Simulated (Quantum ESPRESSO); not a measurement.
# Band extrema and thermoelectric coefficients of GeF2 (invented, fluorite type), part 2 of 7

Aim: where do the bands of GeF2 (invented, fluorite type) have their extrema, how heavy are electrons and holes, and what Seebeck coefficient follows?

Quantum ESPRESSO 7.5; DFT LDA, scalar-relativistic, plane waves, GBRV ultrasoft pseudopotentials.

So far, gap on the ground-state mesh (eV): step 2 (a first look on a coarse mesh) 3.12.

**3. Relaxation**

Band edges move by tens of meV for each per cent of volume, so cell and ions are relaxed before anything is read from the bands.

File relax.in:

```
&CONTROL
  calculation   = 'vc-relax'
  prefix        = 'x'
  outdir        = './tmp'
  pseudo_dir    = './pseudo'
  tprnfor       = .true.
  tstress       = .true.
  forc_conv_thr = 2.0d-05
  etot_conv_thr = 1.0d-07
  nstep         = 40
/
&SYSTEM
  ibrav       = 0
  nat         = 3
  ntyp        = 2
  ecutwfc     = 45.0
  ecutrho     = 270.0
  occupations = 'fixed'
  nbnd        = 16
/
&ELECTRONS
  conv_thr         = 1.0d-11
  mixing_beta      = 0.7
  electron_maxstep = 100
/
&IONS
/
&CELL
  press_conv_thr = 0.1
/
ATOMIC_SPECIES
 Ge     72.6300  Ge.upf
 F      18.9984  F.upf
CELL_PARAMETERS angstrom
     0.000000000    2.473830000    2.473830000
     2.473830000    0.000000000    2.473830000
     2.473830000    2.473830000    0.000000000
ATOMIC_POSITIONS crystal
 Ge     0.000000000   0.000000000   0.000000000
 F      0.250000000   0.250000000   0.250000000
 F      0.750000000   0.750000000   0.750000000
K_POINTS automatic
 8 8 8 0 0 0
```

Command:

```sh
OMP_NUM_THREADS=1 mpirun -n 4 pw.x -nk 4 -in relax.in > relax.out
```

The log of the run:

```text
[banner, memory and clock lines left out]
Program PWSCF v.7.5

     Message from routine setup:
     using ibrav=0 with symmetry is DISCOURAGED, use correct ibrav instead

     G-vector sticks info

     bravais-lattice index     =            0
     lattice parameter (alat)  =       6.6113  a.u.
     unit-cell volume          =     204.3319 (a.u.)^3
     number of atoms/cell      =            3
     number of atomic types    =            2
     number of electrons       =        28.00
     number of Kohn-Sham states=           16
     kinetic-energy cutoff     =      45.0000  Ry
     charge density cutoff     =     270.0000  Ry
     scf convergence threshold =      1.0E-11
     mixing beta               =       0.7000
     number of iterations used =            8  plain     mixing
     energy convergence thresh.=      1.0E-07
     force convergence thresh. =      2.0E-05
     press convergence thresh. =      1.0E-01
     Exchange-correlation=  SLA  PZ   NOGX NOGC
                           (   1   1   0   0   0   0   0)
     nstep                     =           40

     celldm(1)=   6.611252  celldm(2)=   0.000000  celldm(3)=   0.000000
     celldm(4)=   0.000000  celldm(5)=   0.000000  celldm(6)=   0.000000

     crystal axes: (cart. coord. in units of alat)
               a(1) = (   0.000000   0.707107   0.707107 )
               a(2) = (   0.707107   0.000000   0.707107 )
               a(3) = (   0.707107   0.707107   0.000000 )

     reciprocal axes: (cart. coord. in units 2 pi/alat)
               b(1) = ( -0.707107  0.707107  0.707107 )
               b(2) = (  0.707107 -0.707107  0.707107 )
               b(3) = (  0.707107  0.707107 -0.707107 )

     PseudoPot. # 1 for Ge read from file:
     ./pseudo/Ge.upf
     Pseudo is Ultrasoft + core correction, Zval = 14.0
     Using radial grid of  873 points,  6 beta functions with:
                l(1) =   0
                l(2) =   0
                l(3) =   1
                l(4) =   1
                l(5) =   2
                l(6) =   2
     Q(r) pseudized with  8 coefficients,  rinner =    1.400   1.400   1.400
                                                       1.400   1.400

     PseudoPot. # 2 for F  read from file:
     ./pseudo/F.upf
     Pseudo is Ultrasoft, Zval =  7.0
     Using radial grid of  799 points,  4 beta functions with:
                l(1) =   0
                l(2) =   0
                l(3) =   1
                l(4) =   1
     Q(r) pseudized with  8 coefficients,  rinner =    0.950   0.950   0.950

     atomic species   valence    mass     pseudopotential
     Ge               14.00    72.63000     Ge( 1.00)
     F                 7.00    18.99840     F ( 1.00)

     48 Sym. Ops., with inversion, found

   Cartesian axes

     site n.     atom                  positions (alat units)
         1        Ge     tau(   1) = (   0.0000000   0.0000000   0.0000000  )
         2        F      tau(   2) = (   0.3535534   0.3535534   0.3535534  )
         3        F      tau(   3) = (   1.0606602   1.0606602   1.0606602  )

     number of k points=    29
                       cart. coord. in units 2pi/alat
        k(    1) = (   0.0000000   0.0000000   0.0000000), wk =   0.0039062
        k(    2) = (   0.0883883   0.0883883  -0.0883883), wk =   0.0312500
        k(    3) = (   0.1767767   0.1767767  -0.1767767), wk =   0.0312500
        k(    4) = (   0.2651650   0.2651650  -0.2651650), wk =   0.0312500
        k(    5) = (  -0.3535534  -0.3535534   0.3535534), wk =   0.0156250
        k(    6) = (   0.1767767   0.0000000   0.0000000), wk =   0.0234375
        k(    7) = (   0.2651650   0.0883883  -0.0883883), wk =   0.0937500
        k(    8) = (   0.3535534   0.1767767  -0.1767767), wk =   0.0937500
        k(    9) = (  -0.2651650  -0.4419417   0.4419417), wk =   0.0937500
        k(   10) = (  -0.1767767  -0.3535534   0.3535534), wk =   0.0937500
        k(   11) = (  -0.0883883  -0.2651650   0.2651650), wk =   0.0937500
        k(   12) = (   0.0000000  -0.1767767   0.1767767), wk =   0.0468750
        k(   13) = (   0.3535534   0.0000000   0.0000000), wk =   0.0234375
        k(   14) = (   0.4419417   0.0883883  -0.0883883), wk =   0.0937500
        k(   15) = (  -0.1767767  -0.5303301   0.5303301), wk =   0.0937500
        k(   16) = (  -0.0883883  -0.4419417   0.4419417), wk =   0.0937500
[...]
Dense  grid:    15353 G-vectors     FFT dimensions: (  36,  36,  36)

     Smooth grid:     8363 G-vectors     FFT dimensions: (  30,  30,  30)

     Initial potential from superposition of free atoms

     starting charge      27.9993, renormalised to      28.0000
     Starting wfcs are   17 randomized atomic wfcs

     per-process dynamical memory:    21.2 Mb

     Self-consistent Calculation

     iteration #  1     ecut=    45.00 Ry     beta= 0.70
     Davidson diagonalization with overlap
     ethr =  1.00E-02,  avg # of iterations =  2.0

     total energy              =    -310.09572749 Ry
     estimated scf accuracy    <       0.28333212 Ry

     iteration #  2     ecut=    45.00 Ry     beta= 0.70
     Davidson diagonalization with overlap
     ethr =  1.01E-03,  avg # of iterations =  3.0

     total energy              =    -310.16880268 Ry
     estimated scf accuracy    <       0.30440643 Ry

     iteration #  3     ecut=    45.00 Ry     beta= 0.70
     Davidson diagonalization with overlap
     ethr =  1.01E-03,  avg # of iterations =  2.0

     total energy              =    -310.22954641 Ry
     estimated scf accuracy    <       0.00076777 Ry

     iteration #  4     ecut=    45.00 Ry     beta= 0.70
     Davidson diagonalization with overlap
     ethr =  2.74E-06,  avg # of iterations =  4.8

     total energy              =    -310.22995836 Ry
     estimated scf accuracy    <       0.00042220 Ry

     iteration #  5     ecut=    45.00 Ry     beta= 0.70
     Davidson diagonalization with overlap
     ethr =  1.51E-06,  avg # of iterations =  2.2

     total energy              =    -310.22999148 Ry
     estimated scf accuracy    <       0.00002395 Ry

     iteration #  6     ecut=    45.00 Ry     beta= 0.70
     Davidson diagonalization with overlap
     ethr =  8.55E-08,  avg # of iterations =  3.1

     total energy              =    -310.23000102 Ry
     estimated scf accuracy    <       0.00001893 Ry

     iteration #  7     ecut=    45.00 Ry     beta= 0.70
     Davidson diagonalization with overlap
     ethr =  6.76E-08,  avg # of iterations =  2.0

     total energy              =    -310.23000360 Ry
     estimated scf accuracy    <       0.00000046 Ry

     iteration #  8     ecut=    45.00 Ry     beta= 0.70
[...]
l(1) =   0
                l(2) =   0
                l(3) =   1
                l(4) =   1
     Q(r) pseudized with  8 coefficients,  rinner =    0.950   0.950   0.950

     atomic species   valence    mass     pseudopotential
     Ge               14.00    72.63000     Ge( 1.00)
     F                 7.00    18.99840     F ( 1.00)

     48 Sym. Ops., with inversion, found

   Cartesian axes

     site n.     atom                  positions (alat units)
         1        Ge     tau(   1) = (  -0.0000000  -0.0000000   0.0000000  )
         2        F      tau(   2) = (   0.3833695   0.3833695   0.3833695  )
         3        F      tau(   3) = (   1.1501085   1.1501085   1.1501085  )

     number of k points=    29
                       cart. coord. in units 2pi/alat
[...]
k(   22) = (   0.3260562   0.1630281   0.0000000), wk =   0.0937500
        k(   23) = (  -0.2445422  -0.4075703   0.5705984), wk =   0.1875000
        k(   24) = (  -0.1630281  -0.3260562   0.4890843), wk =   0.0937500
        k(   25) = (  -0.1630281  -0.4890843   0.6521124), wk =   0.0937500
        k(   26) = (  -0.0815141  -0.4075703   0.5705984), wk =   0.1875000
        k(   27) = (   0.0000000  -0.3260562   0.4890843), wk =   0.0937500
        k(   28) = (  -0.6521124   0.1630281   0.0000000), wk =   0.0468750
        k(   29) = (  -0.6521124   0.3260562  -0.0000000), wk =   0.0234375

     Dense  grid:    19579 G-vectors     FFT dimensions: (  40,  40,  40)

     Smooth grid:    10777 G-vectors     FFT dimensions: (  32,  32,  32)

     Initial potential from superposition of free atoms

     starting charge      27.9993, renormalised to      28.0000
     Starting wfcs are   17 randomized atomic wfcs

     per-process dynamical memory:    34.6 Mb

     Self-consistent Calculation

[...]
total energy              =    -310.30304405 Ry
[...]
iteration #  7     ecut=    45.00 Ry     beta= 0.70
     Davidson diagonalization with overlap
     ethr =  5.08E-08,  avg # of iterations =  2.0

     total energy              =    -310.30304476 Ry
     estimated scf accuracy    <       0.00000105 Ry

     iteration #  8     ecut=    45.00 Ry     beta= 0.70
     Davidson diagonalization with overlap
     ethr =  3.75E-09,  avg # of iterations =  2.8

     total energy              =    -310.30304509 Ry
     estimated scf accuracy    <       0.00000010 Ry

     iteration #  9     ecut=    45.00 Ry     beta= 0.70
     Davidson diagonalization with overlap
     ethr =  3.41E-10,  avg # of iterations =  2.0

     total energy              =    -310.30304510 Ry
     estimated scf accuracy    <          5.4E-09 Ry

     iteration # 10     ecut=    45.00 Ry     beta= 0.70
     Davidson diagonalization with overlap
     ethr =  1.94E-11,  avg # of iterations =  2.9

     total energy              =    -310.30304510 Ry
     estimated scf accuracy    <          1.3E-11 Ry

     iteration # 11     ecut=    45.00 Ry     beta= 0.70
     Davidson diagonalization with overlap
     ethr =  1.00E-13,  avg # of iterations =  3.7

     total energy              =    -310.30304510 Ry
     estimated scf accuracy    <          1.4E-11 Ry

     iteration # 12     ecut=    45.00 Ry     beta= 0.70
     Davidson diagonalization with overlap
     ethr =  1.00E-13,  avg # of iterations =  1.0

     total energy              =    -310.30304510 Ry
     estimated scf accuracy    <          2.0E-12 Ry

     iteration # 13     ecut=    45.00 Ry     beta= 0.70
     Davidson diagonalization with overlap
     ethr =  1.00E-13,  avg # of iterations =  1.0

     total energy              =    -310.30304510 Ry
     estimated scf accuracy    <          2.6E-13 Ry

     iteration # 14     ecut=    45.00 Ry     beta= 0.70
     Davidson diagonalization with overlap
     ethr =  1.00E-13,  avg # of iterations =  1.0

     End of self-consistent calculation

          k = 0.0000 0.0000 0.0000 (  1363 PWs)   bands (ev):

[...]
k = 0.0815 0.0815-0.0815 (  1333 PWs)   bands (ev):

[...]
k = 0.1630 0.1630-0.1630 (  1332 PWs)   bands (ev):

[...]
k = 0.2445 0.2445-0.2445 (  1329 PWs)   bands (ev):

[...]
k = 0.1630 0.0000 0.0000 (  1323 PWs)   bands (ev):

[...]
k = 0.2445 0.0815-0.0815 (  1334 PWs)   bands (ev):

[...]
k = 0.3261 0.1630-0.1630 (  1327 PWs)   bands (ev):

[...]
k =-0.0815-0.2445 0.2445 (  1338 PWs)   bands (ev):

[...]
k = 0.0000-0.1630 0.1630 (  1349 PWs)   bands (ev):

[...]
k = 0.3261 0.0000 0.0000 (  1331 PWs)   bands (ev):

[...]
k = 0.4076 0.0815-0.0815 (  1317 PWs)   bands (ev):

[...]
k =-0.1630-0.4891 0.4891 (  1318 PWs)   bands (ev):

[...]
k =-0.0815-0.4076 0.4076 (  1326 PWs)   bands (ev):

[...]
k = 0.0000-0.3261 0.3261 (  1320 PWs)   bands (ev):

[...]
k = 0.4891-0.0000 0.0000 (  1323 PWs)   bands (ev):

[...]
k =-0.0815-0.5706 0.5706 (  1324 PWs)   bands (ev):

[...]
k = 0.0000-0.4891 0.4891 (  1334 PWs)   bands (ev):

[...]
k =-0.6521 0.0000 0.0000 (  1338 PWs)   bands (ev):

[...]
k = 0.3261 0.1630 0.0000 (  1330 PWs)   bands (ev):

[...]
k =-0.2445-0.4076 0.5706 (  1328 PWs)   bands (ev):

[...]
k =-0.1630-0.3261 0.4891 (  1324 PWs)   bands (ev):

[...]
k =-0.1630-0.4891 0.6521 (  1330 PWs)   bands (ev):

[...]
k =-0.0815-0.4076 0.5706 (  1318 PWs)   bands (ev):

   -18.1532 -18.1003 -18.0493 -18.0463 -18.0433 -16.3855 -16.1602  -2.5788
    -0.3273   0.5969   1.6501   2.7076   2.8130   5.2191  10.2184  11.4583

          k = 0.0000-0.3261 0.4891 (  1330 PWs)   bands (ev):

   -18.1285 -18.1224 -18.0484 -18.0473 -18.0446 -16.3543 -16.2099  -2.4535
    -0.2541   0.9848   1.1831   2.5027   2.8291   5.2424  10.6604  11.0478

          k =-0.6521 0.1630 0.0000 (  1318 PWs)   bands (ev):

   -18.1784 -18.0726 -18.0508 -18.0443 -18.0424 -16.4779 -16.0502  -2.7442
    -0.3238   0.2037   2.2161   2.8000   2.9498   5.0964   9.5748  12.0824

          k =-0.6521 0.3261-0.0000 (  1316 PWs)   bands (ev):

   -18.1306 -18.1306 -18.0493 -18.0443 -18.0439 -16.2627 -16.2627  -2.6636
    -0.5072   1.1178   1.1178   2.8639   2.8845   5.2692  10.8373  10.8373

     highest occupied, lowest unoccupied level (ev):     5.2943    8.9620

!    total energy              =    -310.30304510 Ry
     estimated scf accuracy    <          4.8E-14 Ry

     The total energy is the sum of the following terms:
     one-electron contribution =    -164.88531763 Ry
     hartree contribution      =     104.54225836 Ry
     xc contribution           =     -75.46149970 Ry
     ewald contribution        =    -174.49848613 Ry

     convergence has been achieved in  14 iterations

     Forces acting on atoms (cartesian axes, Ry/au):

     atom    1 type  1   force =     0.00000000    0.00000000    0.00000000
     atom    2 type  2   force =     0.00000000    0.00000000    0.00000000
     atom    3 type  2   force =    -0.00000000   -0.00000000   -0.00000000

     Total force =     0.000000     Total SCF correction =     0.000000

     Computing stress (Cartesian axis) and pressure

          total   stress  (Ry/bohr**3)                   (kbar)     P=        7.99
   0.00005433  -0.00000000  -0.00000000            7.99       -0.00       -0.00
  -0.00000000   0.00005433  -0.00000000           -0.00        7.99       -0.00
  -0.00000000  -0.00000000   0.00005433           -0.00       -0.00        7.99

     XML data file, charge density, pseudopotentials, collected wavefunctions
```

Elapsed: 16 s, on 4 MPI ranks of Arm Neoverse V1, shared host; peak memory 0.08 GiB; 64 s of CPU time.

Relaxation path:

```csv
step,energy less that of the first step (eV),largest force (eV/Å),volume (Å³)
1,0.0000,0.0000,30.28
2,-0.9714,0.0000,37.94
3,-0.9755,0.0000,38.41
4,-0.9759,0.0000,38.60
5,-0.9759,0.0000,38.60
6,-0.9938,0.0000,38.60
```

| conventional cell, symmetrised | before | after | change |
| --- | --- | --- | --- |
| a (Å) | 4.948 | 5.365 | +8.4 % |
| b (Å) | 4.948 | 5.365 | +8.4 % |
| c (Å) | 4.948 | 5.365 | +8.4 % |
| volume (Å³/atom) | 10.09 | 12.87 | +27.5 % |

The relaxed structure:

```
CELL_PARAMETERS angstrom
0.00000 2.68245 2.68245
2.68245 0.00000 2.68245
2.68245 2.68245 0.00000
ATOMIC_POSITIONS crystal
Ge 0.00000 0.00000 0.00000
F 0.25000 0.25000 0.25000
F 0.75000 0.75000 0.75000
```

This step gave:

| Item | Value |
| --- | --- |
| free energy | -4221.8880 eV |
| energy per atom | -1407.2960 eV |
| volume per atom | 12.87 Å³ |
| pressure | 0.799 GPa |
| gap on the ground-state mesh | 3.668 eV |

The cell grew by 27.5 % in volume.

[end of part 2 of 7]

[Launcher and loader lines and one remark on files are left out of these logs.]

[Logs are printed without paths, hosts, clocks, repeated set-up lines and the standing remarks that a program may print on its own settings, such as how far it seeks lower states.]

[Hosts, paths, dates, database ids (printed as entryN), source tags and the programs' standing remarks are cut or masked in the printed files.]
